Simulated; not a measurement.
trans-(CH=CH)2 chain with direct metal-carbon ends, between Au atomic chains: transmission and channels at 0.8 V against energy.

Level of theory: DFT PBE, plane waves, PAW; current against voltage, self-consistent under bias. Settings: lead atoms 16, molecule oligoene 2, direct metal-carbon ends, cutoff 340 eV, 1×1×1 k-mesh, Fermi-Dirac occupations, smearing width 0.1 eV, electrode Au atomic chain. The program's warnings: cutoff below recommended and xc potential rough in thin density. Spin-orbit coupling is left out.

Bias 0.8 V. Table of transmission and channels at 0.8 V by energy, zero at the mean Fermi level:

```
energy (eV)  transmission  channels, lower lead  channels, upper lead
     -0.672         0.307                     6                     4
     -0.620         0.187                     6                     4
     -0.569         0.184                     6                     4
     -0.543         0.199                     6                     4
     -0.491         0.409                     6                     3
     -0.439         0.193                     4                     3
     -0.388         0.263                     4                     1
     -0.336         0.285                     4                     1
     -0.310         0.286                     4                     1
     -0.259         0.248                     4                     1
     -0.207         0.198                     4                     1
     -0.155         0.160                     4                     1
     -0.103         0.134                     4                     1
     -0.078         0.124                     4                     1
     -0.026         0.110                     4                     1
      0.000         0.105                     4                     1
      0.026         0.102                     4                     1
      0.078         0.101                     4                     1
      0.103         0.103                     4                     1
      0.155         0.108                     4                     1
      0.207         0.126                     3                     1
      0.259         0.111                     3                     1
      0.310         0.110                     3                     1
      0.336        0.0934                     3                     1
      0.362         0.133                     1                     1
      0.388         0.117                     1                     1
      0.439         0.102                     1                     1
      0.491        0.0916                     1                     1
      0.543        0.0829                     1                     1
      0.569        0.0791                     1                     1
      0.620        0.0723                     1                     1
      0.672        0.0665                     1                     1
```

Q: Read off the main features.

Each channel passes at most one electron wave, so a value between whole numbers means that at least one channel is partly reflected. The transmission at the mean Fermi level comes to 0.105 (transmission), 4 (channels, lower lead) and 1 (channels, upper lead).

Measured cost: 79 min on 8 threads of Intel Xeon at 2.70GHz, shared host (SCF and current under bias, PBE, HAu8C, 40 atoms, k-mesh 1×1×1, cutoff 340 eV).

[Logs are printed without paths, hosts, clocks, repeated set-up lines and the standing remarks that a program may print on its own settings, such as how far it seeks lower states.]

[Hosts, paths, dates, database ids (printed as entryN), source tags and the programs' standing remarks are cut or masked in the printed files.]
